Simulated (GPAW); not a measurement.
**Near-edge structure at the F K edge of CsSrF3 (Pm-3m)**

What does one-electron theory with a core hole give for the F K edge of CsSrF3 (Pm-3m)?

Program: GPAW 26.7.0. Level of theory: X-ray absorption from dipole matrix elements to empty bands, plane-wave PAW LDA. Results are calculated unless marked as measured.

### Step 1. The starting structure

Symmetry: Pm-3m, No. 221, cubic system. The conventional cell has a = 4.763 Å, b = 4.763 Å, c = 4.763 Å, α = 90.00°, β = 90.00°, γ = 90.00°. Cs has 12 F at 3.37 Å nearest. Sr has 6 F at 2.38 Å nearest. F has 2 Sr at 2.38 Å and 4 Cs at 3.37 Å nearest. Farther neighbours and most contacts between anions are not listed.

Coordinates:

```
Cs Sr F
1.0
     4.76325    0.00000    0.00000
     0.00000    4.76325    0.00000
     0.00000    0.00000    4.76325
Cs Sr F
1 1 3
Direct
  0.00000 0.00000 0.00000
  0.50000 0.50000 0.50000
  0.50000 0.50000 0.00000
  0.50000 0.00000 0.50000
  0.00000 0.50000 0.50000
```

### Step 2. Ground state of the crystal

The ground state comes first: it tells whether the system has a gap, which decides how the excited electron is treated.

scf.py reads:

```python
import numpy as np
from ase import Atoms
from ase.parallel import parprint, paropen
from gpaw import GPAW, PW, FermiDirac, Mixer, MixerDif, setup_paths
from gpaw.test import gen
setup_paths.insert(0, '.')
gen('F', name='nch1s', xcname='LDA', corehole=(1, 0, 0), write_xml=True)
from gpaw.mpi import world
world.barrier()

atoms = Atoms('CsSrF3',
    cell=[[4.76324701, 0, 0],
     [0, 4.76324701, 0],
     [0, 0, 4.76324701]],
    scaled_positions=[[0, 0, 0],
     [0.5, 0.5, 0.5],
     [0.5, 0.5, 0],
     [0.5, 0, 0.5],
     [0, 0.5, 0.5]],
    pbc=True)
atoms.calc = calc = GPAW(legacy_gpaw=True, mode=PW(500), xc='LDA', setups={2: 'nch1s'},
    kpts={'size': (5, 5, 5), 'gamma': True}, occupations=FermiDirac(0.05),
    charge=0, mixer=Mixer(0.1, 5, 50), maxiter=150,
    convergence={'density': 0.0001}, txt='scf.txt')
energy = atoms.get_potential_energy() + calc.get_reference_energy()
ef = calc.get_fermi_level()
out = dict(energy=energy, fermi=ef, forces=atoms.get_forces().tolist())
parprint(f'all-electron energy {energy:.4f} eV, Fermi level {ef:.4f} eV')
ev = np.array([[calc.get_eigenvalues(k, s) for k in range(len(calc.get_ibz_k_points()))] for s in range(calc.get_number_of_spins())])
out['homo'], out['lumo'], out['counts'] = ev[ev < ef].max(), ev[ev > ef].min(), sorted(set((ev < ef).sum((0, 2)).tolist()))
out['filled'] = (ev[:, 0] < ef).sum(1).tolist()
import json
with paropen('out.json', 'w') as f:
    json.dump(out, f)
```

Run with:

```console
> OMP_NUM_THREADS=1 mpirun -n 4 gpaw python scf.py
```

Numbers of over 12 decimals in the logs are rounded to 6 here.

The program printed:

```text
Input parameters:
  convergence: {density: 0.0001}
  kpts: {gamma: True,
         size: (5, 5, 5)}
  maxiter: 150
  mixer: {backend: pulay,
          beta: 0.1,
          method: separate,
          nmaxold: 5,
          weight: 50}
  mode: {ecut: 500.0,
         name: pw}
  occupations: {fixmagmom: False,
                name: fermi-dirac,
                width: 0.05}
  setups: {2: nch1s}

Initialize ...

[... PAW data sets ...]

Reference energy: -306127.876703  # eV

Spin-paired calculation

[... convergence settings ...]
Symmetries present (total): 16
  [... symmetry matrices ...]

125 k-points: 5 x 5 x 5 Monkhorst-Pack grid
18 k-points in the irreducible part of the Brillouin zone
       k-points in crystal coordinates                weights
   0:     0.00000000    0.00000000    0.00000000          1/125
   1:     0.00000000    0.00000000    0.20000000          2/125
   2:     0.00000000    0.00000000    0.40000000          2/125
   3:     0.20000000    0.00000000    0.00000000          4/125
   4:     0.20000000    0.00000000    0.20000000          8/125
   5:     0.20000000    0.00000000    0.40000000          8/125
   6:     0.20000000    0.20000000    0.00000000          4/125
   7:     0.20000000    0.20000000    0.20000000          8/125
   8:     0.20000000    0.20000000    0.40000000          8/125
   9:     0.40000000    0.00000000    0.00000000          4/125
          ...
  17:     0.40000000    0.40000000    0.40000000          8/125

Wave functions: Plane wave expansion
  Cutoff energy: 500.000 eV
  Number of coefficients (min, max): 2731, 2777
  Pulay-stress correction: 0.000000 eV/Ang^3 (de/decut=0.000000)
  Using FFTW library
  Wavefunction extrapolation:
    Improved wavefunction reuse through dual PAW basis

Occupation numbers: Fermi-Dirac:
  width: 0.0500  # eV

Eigensolver
   Davidson(niter=2)

Densities:
  Coarse grid: 25*25*25 grid
  Fine grid: 50*50*50 grid
  Total Charge: 0.000000

Density mixing:
  Method: separate
  Backend: pulay
  Linear mixing parameter: 0.1
  old densities: 5
  Width of damping distribution: 1.1
  Damping of long wavelength oscillations: 50

[... Hamiltonian set-up ...]
Number of atoms: 5
Number of atomic orbitals: 22
Number of bands in calculation: 22
Number of valence electrons: 40
Bands to converge: occupied

... initialized

Initializing position-dependent things.

Density initialized from atomic densities
Creating initial wave functions:
  22 bands from LCAO basis set

Positions:
   0 Cs     0.000000    0.000000    0.000000    ( 0.0000,  0.0000,  0.0000)
   1 Sr     2.381624    2.381624    2.381624    ( 0.0000,  0.0000,  0.0000)
   2 F      2.381624    2.381624    0.000000    ( 0.0000,  0.0000,  0.0000)
   3 F      2.381624    0.000000    2.381624    ( 0.0000,  0.0000,  0.0000)
   4 F      0.000000    2.381624    2.381624    ( 0.0000,  0.0000,  0.0000)

Unit cell:
           periodic     x           y           z      points  spacing
  1. axis:    yes    4.763247    0.000000    0.000000    25     0.1905
  2. axis:    yes    0.000000    4.763247    0.000000    25     0.1905
  3. axis:    yes    0.000000    0.000000    4.763247    25     0.1905

  Lengths:   4.763247   4.763247   4.763247
  Angles:   90.000000  90.000000  90.000000

Effective grid spacing dv^(1/3) = 0.1905

iter:   1   -28.710928
iter:   2   -27.804084   -0.99  -1.17
iter:   3   -26.843382   -0.56  -1.25
iter:   4   -26.745380   -1.36  -1.45
iter:   5   -26.731109   -1.63  -1.69
iter:   6   -26.706582   -2.44  -2.16
iter:   7   -26.704057   -2.81  -2.48
iter:   8   -26.706715c  -2.49  -2.67
iter:   9   -26.702810c  -2.77  -2.63
iter:  10   -26.702272c  -4.71  -3.08
iter:  11   -26.702254c  -4.36  -3.61
iter:  12   -26.702239c  -6.09  -3.79
iter:  13   -26.702242c  -5.59  -4.10c
iter:  14   -26.702239c  -5.68  -4.07c
iter:  15   -26.702238c  -7.33  -4.25c
iter:  16   -26.702238c  -7.66c -4.42c

Converged after 16 iterations.

Dipole moment: (0.000000, 0.000000, 0.000000) |e|*Ang

Energy contributions relative to reference atoms: (reference = -306127.876703)

Kinetic:        +22.819449
Potential:      -21.692956
External:        +0.000000
XC:             -28.098135
Entropy (-ST):   -0.000000
Local:           +0.269404
SIC:             +0.000000
--------------------------
Free energy:    -26.702238
Extrapolated:   -26.702238

Showing only first 2 kpts
 Kpt  Band  Eigenvalues  Occupancy
  0    18      0.28918    2.00000
  0    19      0.28923    2.00000
  0    20      6.33887    0.00000
  0    21      7.89284    0.00000

  1    18      0.28415    2.00000
  1    19      0.28415    2.00000
  1    20      6.86434    0.00000
  1    21      8.32962    0.00000

Fermi level: 2.20325

Gap: 6.050 eV
Transition (v -> c):
  (s=0, k=0, n=19, [0.00, 0.00, 0.00]) -> (s=0, k=0, n=20, [0.00, 0.00, 0.00])
No difference between direct/indirect transitions

Forces in eV/Ang:
  0 Cs   -0.00000    0.00000    0.00000
  1 Sr    0.00000    0.00000    0.00000
  2 F     0.00000    0.00000    0.00000
  3 F     0.00000    0.00000    0.00000
  4 F     0.00000    0.00000    0.00000
Scalar-relativistic atomic LDA calculation for F (Fluorine, Z=9)
Core hole in 1s state (1s occupation: 2.0)
300 radial gridpoints.
|------------------------------------------------|
|------------------------------------------------|
[... the atom generator's iteration count ...]

Energy contributions:
-------------------------
Kinetic:      +98.924702
XC:            -9.628727
Potential:   -188.480882
-------------------------
Total:        -99.184907

state      eigenvalue         ekin         rmax
-----------------------------------------------
1s^2.0 :   -24.213779    36.855229        0.115
2s^2.0 :    -1.089490     4.159703        0.767
2p^5.0 :    -0.415007     3.378968        0.703
-----------------------------------------------
(units: Bohr and Hartree)

Generating PAW setup
Kinetic energy of the core from tauc = 73.784289
Cutoffs:
rc(s)=1.200
rc(p)=1.200
rc(d)=1.200
rc(vbar)=1.080
rc(comp)=1.200
rc(nct)=1.200

Kinetic energy of the core states: 73.710458
Charge: 0.0
Core electrons: 2.0
Valence electrons: 7.0
Pseudo-core charge: 0.000387
Shape function alpha=6.944
Pseudo-electron charge 6.013308
state    eigenvalue         norm
--------------------------------
2s(2) :    -1.089490     1.062936
*s    :    -0.089490
2p(5) :    -0.415007     0.777410
*p    :     0.584993
*d    :     0.000000
--------------------------------

Diagonalizing with gridspacing h=0.050

state   all-electron     PAW
-------------------------------
2s:      -1.089490    -1.091166
2p:      -0.415007    -0.417133
*d:                    0.051257
*f:                    0.077758
-------------------------------
all-electron energy -306154.5789 eV, Fermi level 2.2033 eV
```

Elapsed: 6.5 s, on 4 MPI ranks of Arm Neoverse V2, shared host; peak memory 0.2 GiB; 26 s of CPU time.

The mesh shows a gap of 6.05 eV, so the hole is first treated in a charged cell, without the excited electron.

### Step 3. Spectrum without a core hole, F atom 3

This cheap baseline ignores the attraction of the hole: it shows the absorber's empty states as they are in the ground state. The data set with a hole of occupation 0 only carries the core orbital.

The absorber has 2 Sr at 2.38 Å (linear, site symmetry 4/mmm).

xas.py reads:

```python
import numpy as np
from ase import Atoms
from ase.parallel import parprint, paropen
from gpaw import GPAW, PW, FermiDirac, Mixer, MixerDif, setup_paths
from gpaw.test import gen
setup_paths.insert(0, '.')
gen('F', name='nch1s', xcname='LDA', corehole=(1, 0, 0), write_xml=True)
from gpaw.mpi import world
world.barrier()

atoms = Atoms('CsSrF3',
    cell=[[4.76324701, 0, 0],
     [0, 4.76324701, 0],
     [0, 0, 4.76324701]],
    scaled_positions=[[0, 0, 0],
     [0.5, 0.5, 0.5],
     [0.5, 0.5, 0],
     [0.5, 0, 0.5],
     [0, 0.5, 0.5]],
    pbc=True)
atoms.calc = calc = GPAW(legacy_gpaw=True, mode=PW(500), xc='LDA', setups={2: 'nch1s'},
    kpts={'size': (5, 5, 5), 'gamma': True}, occupations=FermiDirac(0.02),
    charge=0, mixer=Mixer(0.1, 5, 50), maxiter=150,
    convergence={'density': 0.0001}, txt='scf.txt')
energy = atoms.get_potential_energy() + calc.get_reference_energy()
ef = calc.get_fermi_level()
out = dict(energy=energy, fermi=ef, forces=atoms.get_forces().tolist())
parprint(f'all-electron energy {energy:.4f} eV, Fermi level {ef:.4f} eV')
ev = np.array([[calc.get_eigenvalues(k, s) for k in range(len(calc.get_ibz_k_points()))] for s in range(calc.get_number_of_spins())])
out['homo'], out['lumo'], out['counts'] = ev[ev < ef].max(), ev[ev > ef].min(), sorted(set((ev < ef).sum((0, 2)).tolist()))
out['filled'] = (ev[:, 0] < ef).sum(1).tolist()

from ase.units import Ha
from gpaw.xas import dipole_matrix_elements
nb = int(calc.get_number_of_electrons() / 2) + 67
top, nb = nb, nb + 8 + nb // 12
nscf = calc.fixed_density(kpts={'size': (4, 4, 4), 'gamma': True}, nbands=nb,
    convergence={'bands': top, 'eigenstates': 1e-5}, maxiter=60, txt='nscf.txt')
cell = atoms.cell.array
ops = [cell.T @ U.T @ np.linalg.inv(cell.T) for U in nscf.wfs.kd.symmetry.op_scc]
filled = [20]  # bands filled in the ground state, by spin
E = np.arange(-25, 34, 0.1)
fwhm = np.interp(E, [4, 25], [0.9, 3.5])
Y, X, zero, highest = 0, 0, 1e9, 1e9
for spin in range(nscf.get_number_of_spins()):
    wfs = nscf.wfs
    A = dipole_matrix_elements(wfs.setups[2])
    eps = np.zeros((wfs.kd.nibzkpts, nb))
    d = np.zeros((3, A.shape[1], wfs.kd.nibzkpts, nb), complex)
    for kpt in wfs.kpt_u:
        if kpt.s == spin and 2 in kpt.P_ani:
            eps[kpt.k] = kpt.eps_n * Ha
            d[:, :, kpt.k] = (kpt.weight * wfs.nspins / 2) ** 0.5 * np.inner(A, kpt.P_ani[2])
    world.sum(eps)
    world.sum(d)
    T = np.einsum('amkn,bmkn->abkn', d, d.conj()).real
    T = sum(np.einsum('ai,ijkn,bj->abkn', R, T, R) for R in ops) / len(ops)
    empty = np.ones_like(eps, bool) & (np.arange(nb) >= filled[spin])
    zero, highest = min(zero, eps[empty].min()), min(highest, eps[:, top - 1].min())
    lines = [(eps, T, empty)] if spin == 0 else lines + [(eps, T, empty)]
for eps, T, empty in lines:
    f = np.einsum('aakn->akn', T).reshape(3, -1)
    x = eps.ravel() - zero
    w = np.interp(x, E, fwhm) / 2.35482
    g = np.exp(-0.5 * ((E[:, None] - x) / w) ** 2) / (w * (2 * np.pi) ** 0.5)
    Y = Y + (f * empty.ravel()) @ g.T
    X = X + (f * ~empty.ravel()) @ g.T
out.update(E=E.round(2).tolist(), xas=Y.tolist(), xes=X.tolist(), zero=zero, valid=highest - zero, nk=len(eps), nb=nb)
for i in range(0, len(E), 10):
    parprint(f'{E[i]:7.2f}', *(f'{v:10.3e}' for v in Y[:, i]))
import json
with paropen('out.json', 'w') as f:
    json.dump(out, f)
```

Run with:

```console
> OMP_NUM_THREADS=1 mpirun -n 4 gpaw python xas.py
```

The program printed:

```text
Input parameters:
  convergence: {density: 0.0001}
  kpts: {gamma: True,
         size: (5, 5, 5)}
  maxiter: 150
  mixer: {backend: pulay,
          beta: 0.1,
          method: separate,
          nmaxold: 5,
          weight: 50}
  mode: {ecut: 500.0,
         name: pw}
  occupations: {fixmagmom: False,
                name: fermi-dirac,
                width: 0.02}
  setups: {2: nch1s}

Initialize ...

[...]
*p    :     0.584993
*d    :     0.000000
--------------------------------

Diagonalizing with gridspacing h=0.050

state   all-electron     PAW
-------------------------------
2s:      -1.089490    -1.091166
2p:      -0.415007    -0.417133
*d:                    0.051257
*f:                    0.077758
-------------------------------
all-electron energy -306154.5789 eV, Fermi level 2.2033 eV
[...]
32.00  3.354e-05  3.354e-05  2.330e-05
  33.00  3.428e-05  3.428e-05  3.160e-05
[key lines of the parts left out:]
Converged after 16 iterations.
Dipole moment: (0.000000, 0.000000, 0.000000) |e|*Ang
Free energy:    -26.702238
Fermi level: 2.20325
```

Run time: 23 s. Hardware: 4 MPI ranks; peak memory 0.26 GiB.

The F K spectrum, F atom 3, no core hole (energy from the lowest empty level; intensity scaled to a mean of 1 over the first 20 eV):

```csv
E (eV),intensity
-2.0,0.00
-1.4,0.00
-0.8,0.00
-0.2,0.00
0.4,0.04
1.0,0.17
1.6,0.51
2.2,1.39
2.8,2.78
3.4,2.32
4.0,1.57
4.6,1.35
5.2,0.70
5.8,0.55
6.4,0.94
7.0,1.58
7.6,1.90
8.2,1.64
8.8,1.14
9.4,0.80
10.0,0.81
10.6,0.97
11.2,1.07
11.8,0.99
12.4,0.79
13.0,0.64
13.6,0.62
14.2,0.63
14.8,0.60
15.4,0.55
16.0,0.54
16.6,0.59
17.2,0.70
17.8,0.85
18.4,1.01
19.0,1.13
19.6,1.19
20.2,1.19
20.8,1.20
21.4,1.22
22.0,1.26
22.6,1.28
23.2,1.27
23.8,1.23
24.4,1.19
25.0,1.17
25.6,1.14
26.2,1.11
26.8,1.04
27.4,0.95
28.0,0.84
28.6,0.74
29.2,0.66
29.8,0.61
30.4,0.60
31.0,0.62
```

Main maxima below 24 eV (height): 3.0 eV (3.01), 4.2 eV (1.63), 7.6 eV (1.90), 11.3 eV (1.07) and 22.7 eV (1.28). A K edge sees empty p states on the absorber.

The same matrix elements for filled bands give the F K emission of F atom 3 (ground-state approximation; energy from the lowest empty level, largest value 1):

```csv
E (eV),emission
-24.00,0.00
-23.25,0.00
-22.50,0.00
-21.75,0.00
-21.00,0.00
-20.25,0.00
-19.50,0.00
-18.75,0.00
-18.00,0.00
-17.25,0.00
-16.50,0.00
-15.75,0.00
-15.00,0.00
-14.25,0.00
-13.50,0.00
-12.75,0.00
-12.00,0.00
-11.25,0.00
-10.50,0.01
-9.75,0.00
-9.00,0.00
-8.25,0.01
-7.50,0.17
-6.75,0.86
-6.00,0.63
-5.25,0.03
-4.50,0.00
-3.75,0.00
-3.00,0.00
-2.25,0.00
-1.50,0.00
-0.75,0.00
0.00,0.00
0.75,0.00
1.50,0.00
2.25,0.00
3.00,0.00
```

Emission maxima: -6.4 eV (1.00).

### Step 4. Supercell without a hole, the energy reference

The photon energy needs a difference of total energies, so the cell and mesh of the coming hole run are first run without a hole.

scf.py: that of step 2 with these lines changed.

```diff
@@ -10,14 +10,19 @@
 
-atoms = Atoms('CsSrF3',
-    cell=[[4.76324701, 0, 0],
-     [0, 4.76324701, 0],
-     [0, 0, 4.76324701]],
+atoms = Atoms('Cs2Sr2F6',
+    cell=[[4.76324701, 0, 4.76324701],
+     [0, 4.76324701, 4.76324701],
+     [-4.76324701, 0, 4.76324701]],
     scaled_positions=[[0, 0, 0],
-     [0.5, 0.5, 0.5],
+     [0.5, 0, 0.5],
+     [0.25, 0.5, 0.75],
+     [0.75, 0.5, 0.25],
+     [0, 0.5, 0.5],
      [0.5, 0.5, 0],
-     [0.5, 0, 0.5],
-     [0, 0.5, 0.5]],
+     [0.5, 0, 0],
+     [0, 0, 0.5],
+     [0, 0.5, 0],
+     [0.5, 0.5, 0.5]],
     pbc=True)
-atoms.calc = calc = GPAW(legacy_gpaw=True, mode=PW(500), xc='LDA', setups={2: 'nch1s'},
-    kpts={'size': (5, 5, 5), 'gamma': True}, occupations=FermiDirac(0.05),
+atoms.calc = calc = GPAW(legacy_gpaw=True, mode=PW(500), xc='LDA', setups={4: 'nch1s'},
+    kpts={'size': (4, 4, 4), 'gamma': True}, occupations=FermiDirac(0.02),
     charge=0, mixer=Mixer(0.1, 5, 50), maxiter=150,
```

Run with:

```console
> OMP_NUM_THREADS=1 mpirun -n 4 gpaw python scf.py
```

The program printed:

```text
Input parameters:
  convergence: {density: 0.0001}
  kpts: {gamma: True,
         size: (4, 4, 4)}
  maxiter: 150
  mixer: {backend: pulay,
          beta: 0.1,
          method: separate,
          nmaxold: 5,
          weight: 50}
  mode: {ecut: 500.0,
         name: pw}
  occupations: {fixmagmom: False,
                name: fermi-dirac,
                width: 0.02}
  setups: {4: nch1s}

Initialize ...

[...]
2s(2) :    -1.089490     1.062936
*s    :    -0.089490
2p(5) :    -0.415007     0.777410
*p    :     0.584993
*d    :     0.000000
--------------------------------

Diagonalizing with gridspacing h=0.050

state   all-electron     PAW
-------------------------------
2s:      -1.089490    -1.091166
2p:      -0.415007    -0.417133
*d:                    0.051257
*f:                    0.077758
-------------------------------
all-electron energy -612309.1609 eV, Fermi level 2.2033 eV
[key lines of the parts left out:]
Converged after 16 iterations.
Dipole moment: (-0.000000, 0.000000, 0.000000) |e|*Ang
Free energy:    -53.407529
Fermi level: 2.20331
```

Run time: 30 s. Hardware: 4 MPI ranks; peak memory 0.28 GiB; 2 min of CPU time.

Reference energy: -612309.161 eV with the cores included.

(Part 1 of 3 ends here.)

[Banner, clock and machine lines of the logs are left out without a mark of their own.]

[Logs are printed without paths, hosts, clocks, repeated set-up lines and the standing remarks that a program may print on its own settings, such as how far it seeks lower states.]

[Hosts, paths, dates, database ids (printed as entryN), source tags and the programs' standing remarks are cut or masked in the printed files.]

[Lists of maxima count a maximum above −3 eV only where it reaches 4 % of the highest in the window and stands out from its surroundings by 2 % of it (1.5 % where it reaches 55 %); shoulders and weaker maxima are passed over, and of the rest the first, up to two pre-edge ones and the few strongest are named.]
